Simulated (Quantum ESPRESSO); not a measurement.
# Band extrema and thermoelectric coefficients of CsLiH2 (invented, alpha-NaFeO2 type), part 5 of 6

How do electrons and holes move in CsLiH2 (invented, alpha-NaFeO2 type)? Find the band edges, their curvature and the transport coefficients against doping.

Quantum ESPRESSO 7.5; DFT PBEsol, scalar-relativistic, plane waves, GBRV ultrasoft pseudopotentials.

So far, gap on the ground-state mesh (eV): step 2 (a first look on a coarse mesh) 1.59; step 3 (relaxation) 1.74. The relaxed cell has a = 3.601, c = 19.056 Å (conventional setting).

**7. Locating the extrema**

An extremum need not lie on a mesh point. Small steps around each candidate give slope and curvature, and a Newton step moves towards the true extremum.

bands.in reads:

```
&CONTROL
  verbosity = 'high'
  calculation = 'bands'
  prefix      = 'x'
  outdir      = './tmp'
  pseudo_dir  = './pseudo'
/
&SYSTEM
  nbnd = 17
  ibrav       = 0
  nat         = 4
  ntyp        = 3
  ecutwfc     = 45.0
  ecutrho     = 270.0
  occupations = 'fixed'
/
&ELECTRONS
  diago_full_acc = .true.
  diago_thr_init = 1.0d-9
  conv_thr         = 1.0d-12
  mixing_beta      = 0.7
  electron_maxstep = 100
/
ATOMIC_SPECIES
 Li      6.9400  Li.upf
 Cs    132.9055  Cs.upf
 H       1.0080  H.upf
CELL_PARAMETERS angstrom
     1.800567987    1.039558412    6.352109718
    -1.800567987    1.039558412    6.352109718
     0.000000000   -2.079116823    6.352109718
ATOMIC_POSITIONS crystal
 Li     0.000000000   0.000000000   0.000000000
 Cs     0.500000000   0.500000000   0.500000000
 H      0.275161709   0.275161709   0.275161709
 H      0.724838291   0.724838291   0.724838291
K_POINTS crystal
 19
   0.166666667  0.166666667 -0.416666667 1
   0.191042951  0.142290383 -0.416666667 1
   0.180740321  0.180740321 -0.444813975 1
   0.252662214  0.252662214 -0.330671119 1
   0.193854879  0.159381607 -0.436569819 1
   0.173951726  0.139478455 -0.396763514 1
   0.244711337  0.210238066 -0.355858632 1
   0.123095267  0.088621996 -0.477474702 1
   0.237426278  0.237426278 -0.375761784 1
   0.115810208  0.115810208 -0.497377854 1
   0.142290383  0.191042951 -0.416666667 1
   0.152593013  0.152593013 -0.388519359 1
   0.080671119  0.080671119 -0.502662214 1
   0.139478455  0.173951726 -0.396763514 1
   0.159381607  0.193854879 -0.436569819 1
   0.088621996  0.123095267 -0.477474702 1
   0.210238066  0.244711337 -0.355858632 1
   0.095907056  0.095907056 -0.457571549 1
   0.217523125  0.217523125 -0.335955479 1
```

Command:

```bash
$ OMP_NUM_THREADS=1 mpirun -n 4 pw.x -nk 4 -in bands.in > bands.out
```

The program printed:

```text
[banner, memory and clock lines left out]
Program PWSCF v.7.5

     Atomic positions and unit cell read from directory:
     ./tmp/x.save/

     Message from routine setup:
     using ibrav=0 with symmetry is DISCOURAGED, use correct ibrav instead

     G-vector sticks info

     bravais-lattice index     =            0
     lattice parameter (alat)  =      12.6304  a.u.
     unit-cell volume          =     481.4201 (a.u.)^3
     number of atoms/cell      =            4
     number of atomic types    =            3
     number of electrons       =        14.00
     number of Kohn-Sham states=           17
     kinetic-energy cutoff     =      45.0000  Ry
     charge density cutoff     =     270.0000  Ry
     Exchange-correlation= SLA  PW   PSX  PSC
                           (   1   4  10   8   0   0   0)

     celldm(1)=  12.630388  celldm(2)=   0.000000  celldm(3)=   0.000000
     celldm(4)=   0.000000  celldm(5)=   0.000000  celldm(6)=   0.000000

     crystal axes: (cart. coord. in units of alat)
               a(1) = (   0.269396   0.155536   0.950386 )
               a(2) = (  -0.269396   0.155536   0.950386 )
               a(3) = (   0.000000  -0.311072   0.950386 )

     reciprocal axes: (cart. coord. in units 2 pi/alat)
               b(1) = (  1.856001  1.071563  0.350735 )
               b(2) = ( -1.856001  1.071563  0.350735 )
               b(3) = (  0.000000 -2.143126  0.350735 )

     PseudoPot. # 1 for Li read from file:
     ./pseudo/Li.upf
     Pseudo is Ultrasoft, Zval =  3.0
     Using radial grid of  751 points,  5 beta functions with:
                l(1) =   0
                l(2) =   0
                l(3) =   0
                l(4) =   1
                l(5) =   1
     Q(r) pseudized with 10 coefficients,  rinner =    1.150   1.150   1.150

     PseudoPot. # 2 for Cs read from file:
     ./pseudo/Cs.upf
     Pseudo is Ultrasoft + core correction, Zval =  9.0
     Using radial grid of  905 points,  6 beta functions with:
                l(1) =   0
                l(2) =   0
                l(3) =   1
                l(4) =   1
                l(5) =   2
                l(6) =   2
     Q(r) pseudized with  6 coefficients,  rinner =    1.500   1.500   1.500
                                                       1.500   1.500

     PseudoPot. # 3 for H  read from file:
     ./pseudo/H.upf
     Pseudo is Ultrasoft, Zval =  1.0
     Using radial grid of  615 points,  2 beta functions with:
                l(1) =   0
                l(2) =   0
     Q(r) pseudized with  8 coefficients,  rinner =    0.700

     atomic species   valence    mass     pseudopotential
     Li                3.00     6.94000     Li( 1.00)
     Cs                9.00   132.90550     Cs( 1.00)
     H                 1.00     1.00800     H ( 1.00)

     12 Sym. Ops., with inversion, found

   Cartesian axes

     site n.     atom                  positions (alat units)
         1        Li     tau(   1) = (   0.0000000   0.0000000   0.0000000  )
         2        Cs     tau(   2) = (   0.0000000   0.0000000   1.4255795  )
         3        H      tau(   3) = (   0.0000000   0.0000000   0.7845298  )
         4        H      tau(   4) = (  -0.0000000   0.0000000   2.0666292  )

   Crystallographic axes

     site n.     atom                  positions (cryst. coord.)
         1        Li     tau(   1) = (  0.0000000  0.0000000  0.0000000  )
         2        Cs     tau(   2) = (  0.5000000  0.5000000  0.5000000  )
         3        H      tau(   3) = (  0.2751617  0.2751617  0.2751617  )
         4        H      tau(   4) = (  0.7248383  0.7248383  0.7248383  )

     number of k points=    19
                       cart. coord. in units 2pi/alat
        k(    1) = (   0.0000000   1.2501567  -0.0292279), wk =   0.1052632
        k(    2) = (   0.0904848   1.2501567  -0.0292279), wk =   0.1052632
        k(    3) = (  -0.0000000   1.3406416  -0.0292279), wk =   0.1052632
        k(    4) = (  -0.0000000   1.2501567   0.0612570), wk =   0.1052632
        k(    5) = (   0.0639824   1.3141392  -0.0292279), wk =   0.1052632
        k(    6) = (   0.0639824   1.1861743  -0.0292279), wk =   0.1052632
        [...]

                       cryst. coord.
        k(    1) = (   0.1666667   0.1666667  -0.4166667), wk =   0.1052632
        k(    2) = (   0.1910430   0.1422904  -0.4166667), wk =   0.1052632
        k(    3) = (   0.1807403   0.1807403  -0.4448140), wk =   0.1052632
        k(    4) = (   0.2526622   0.2526622  -0.3306711), wk =   0.1052632
        k(    5) = (   0.1938549   0.1593816  -0.4365698), wk =   0.1052632
        k(    6) = (   0.1739517   0.1394785  -0.3967635), wk =   0.1052632
        [...]

     Dense  grid:    36021 G-vectors     FFT dimensions: (  72,  72,  72)

     Smooth grid:    19665 G-vectors     FFT dimensions: (  54,  54,  54)

     Dynamical RAM for                 wfc:       0.64 MB

     Dynamical RAM for     wfc (w. buffer):       0.64 MB

     Dynamical RAM for           str. fact:       1.65 MB

     Dynamical RAM for           local pot:       0.00 MB

     Dynamical RAM for          nlocal pot:       1.16 MB

     Dynamical RAM for                qrad:       3.96 MB

     Dynamical RAM for          rho,v,vnew:      10.19 MB

     Dynamical RAM for           G-vectors:       2.21 MB

     Dynamical RAM for          h,s,v(r/c):       0.05 MB

     Dynamical RAM for          <psi|beta>:       0.01 MB

     Dynamical RAM for                 psi:       1.27 MB

     Dynamical RAM for                hpsi:       1.27 MB

     Dynamical RAM for                spsi:       1.27 MB

     Dynamical RAM for      wfcinit/wfcrot:       1.28 MB

     Dynamical RAM for           addusdens:      26.24 MB

     The potential is recalculated from file :
     ./tmp/x.save/charge-density

     Starting wfcs are   20 randomized atomic wfcs

     Band Structure Calculation
     Davidson diagonalization with overlap

     Computing kpt #:     1  of     5 on this pool

     Computing kpt #:     2  of     5 on this pool

     Computing kpt #:     3  of     5 on this pool

     Computing kpt #:     4  of     5 on this pool

     Computing kpt #:     5  of     5 on this pool

     ethr =  1.00E-09,  avg # of iterations = 80.9

     End of band structure calculation

          k = 0.0000 1.2502-0.0292 (  2447 PWs)   bands (ev):

   -40.9709 -18.0166  -6.5758  -4.6428  -4.3882   1.7725   3.6468   5.5233
     6.6890   8.7866  10.2446  10.5235  12.8318  13.2925  13.4716  14.3181
    14.9305

          k = 0.0905 1.2502-0.0292 (  2450 PWs)   bands (ev):

   -40.9709 -18.0128  -6.5615  -4.6373  -4.4469   1.7973   3.6353   5.6152
     6.7290   8.7339   9.8324  11.0031  12.4939  12.9093  13.7543  14.4086
    15.0298

          k =-0.0000 1.3406-0.0292 (  2441 PWs)   bands (ev):

   -40.9710 -18.0653  -6.3730  -4.7214  -4.3356   1.7223   3.5814   5.7153
     6.8822   9.0033  10.3585  10.4690  12.1570  13.0648  13.4077  13.9928
    15.1111

          k =-0.0000 1.2502 0.0613 (  2452 PWs)   bands (ev):

   -40.9709 -18.0165  -6.5760  -4.6492  -4.3884   1.8490   3.5706   5.4966
     6.8288   8.7441  10.2905  10.3810  12.7246  12.9778  13.0717  14.3246
    14.8316

     [... levels at further points cut ...]
          k = 0.0000 1.1862 0.0348 (  2452 PWs)   bands (ev):

   -40.9708 -17.9927  -6.6724  -4.6073  -4.4135   1.8596   3.5668   5.4151
     6.7936   8.6376  10.2823  10.3945  12.8689  13.1444  13.3054  14.7041
    14.8641

     XML data file, pseudopotentials, collected wavefunctions
```

It took 19 s on 4 MPI ranks of Arm Neoverse V1, shared host; peak memory 0.11 GiB; 77 s of CPU time.

**8. Search between mesh points**

bands.in reads:

```
&CONTROL
  verbosity = 'high'
  calculation = 'bands'
  prefix      = 'x'
  outdir      = './tmp'
  pseudo_dir  = './pseudo'
/
&SYSTEM
  nbnd = 17
  ibrav       = 0
  nat         = 4
  ntyp        = 3
  ecutwfc     = 45.0
  ecutrho     = 270.0
  occupations = 'fixed'
/
&ELECTRONS
  diago_full_acc = .true.
  diago_thr_init = 1.0d-9
  conv_thr         = 1.0d-12
  mixing_beta      = 0.7
  electron_maxstep = 100
/
ATOMIC_SPECIES
 Li      6.9400  Li.upf
 Cs    132.9055  Cs.upf
 H       1.0080  H.upf
CELL_PARAMETERS angstrom
     1.800567987    1.039558412    6.352109718
    -1.800567987    1.039558412    6.352109718
     0.000000000   -2.079116823    6.352109718
ATOMIC_POSITIONS crystal
 Li     0.000000000   0.000000000   0.000000000
 Cs     0.500000000   0.500000000   0.500000000
 H      0.275161709   0.275161709   0.275161709
 H      0.724838291   0.724838291   0.724838291
K_POINTS crystal
 19
   0.134494759  0.134494759 -0.431087094 1
   0.142620187  0.126369331 -0.431087094 1
   0.139185977  0.139185977 -0.440469530 1
   0.163159941  0.163159941 -0.402421911 1
   0.143557496  0.132066405 -0.437721478 1
   0.136923112  0.125432021 -0.424452710 1
   0.160509649  0.149018558 -0.410817749 1
   0.119970959  0.108479868 -0.451356439 1
   0.158081296  0.158081296 -0.417452133 1
   0.117542606  0.117542606 -0.457990823 1
   0.126369331  0.142620187 -0.431087094 1
   0.129803541  0.129803541 -0.421704658 1
   0.105829576  0.105829576 -0.459752276 1
   0.125432021  0.136923112 -0.424452710 1
   0.132066405  0.143557496 -0.437721478 1
   0.108479868  0.119970959 -0.451356439 1
   0.149018558  0.160509649 -0.410817749 1
   0.110908222  0.110908222 -0.444722055 1
   0.151446911  0.151446911 -0.404183365 1
```

The program printed:

```text
[banner, memory and clock lines left out]
Program PWSCF v.7.5

     Atomic positions and unit cell read from directory:
     ./tmp/x.save/

     Message from routine setup:
     using ibrav=0 with symmetry is DISCOURAGED, use correct ibrav instead

     G-vector sticks info

     bravais-lattice index     =            0
     lattice parameter (alat)  =      12.6304  a.u.
     unit-cell volume          =     481.4201 (a.u.)^3
     number of atoms/cell      =            4
     number of atomic types    =            3
     number of electrons       =        14.00
[...]
k = 0.0302 1.2121-0.0569 (  2454 PWs)   bands (ev):

   -40.9709 -18.0008  -6.6363  -4.6150  -4.4111   1.7784   3.6539   5.4826
[...]
14.8104

          k =-0.0000 1.2423-0.0569 (  2453 PWs)   bands (ev):

[...]
14.8910

          k =-0.0000 1.2121-0.0267 (  2450 PWs)   bands (ev):

[...]
14.8122

     [... levels at further points cut ...]
          k = 0.0000 1.1908-0.0355 (  2450 PWs)   bands (ev):

   -40.9709 -17.9941  -6.6667  -4.6051  -4.4119   1.7974   3.6457   5.4387
     6.6448   8.6762  10.1873  10.6196  13.0944  13.3106  13.5642  14.7401
    14.7717

     XML data file, pseudopotentials, collected wavefunctions
```

Elapsed: 18 s, on 4 MPI ranks; peak memory 0.11 GiB; 72 s of CPU time.

(Part 5 of 6 ends here.)

[Launcher and loader lines and one remark on files are left out of these logs.]

[Logs are printed without paths, hosts, clocks, repeated set-up lines and the standing remarks that a program may print on its own settings, such as how far it seeks lower states.]

[Hosts, paths, dates, database ids (printed as entryN), source tags and the programs' standing remarks are cut or masked in the printed files.]
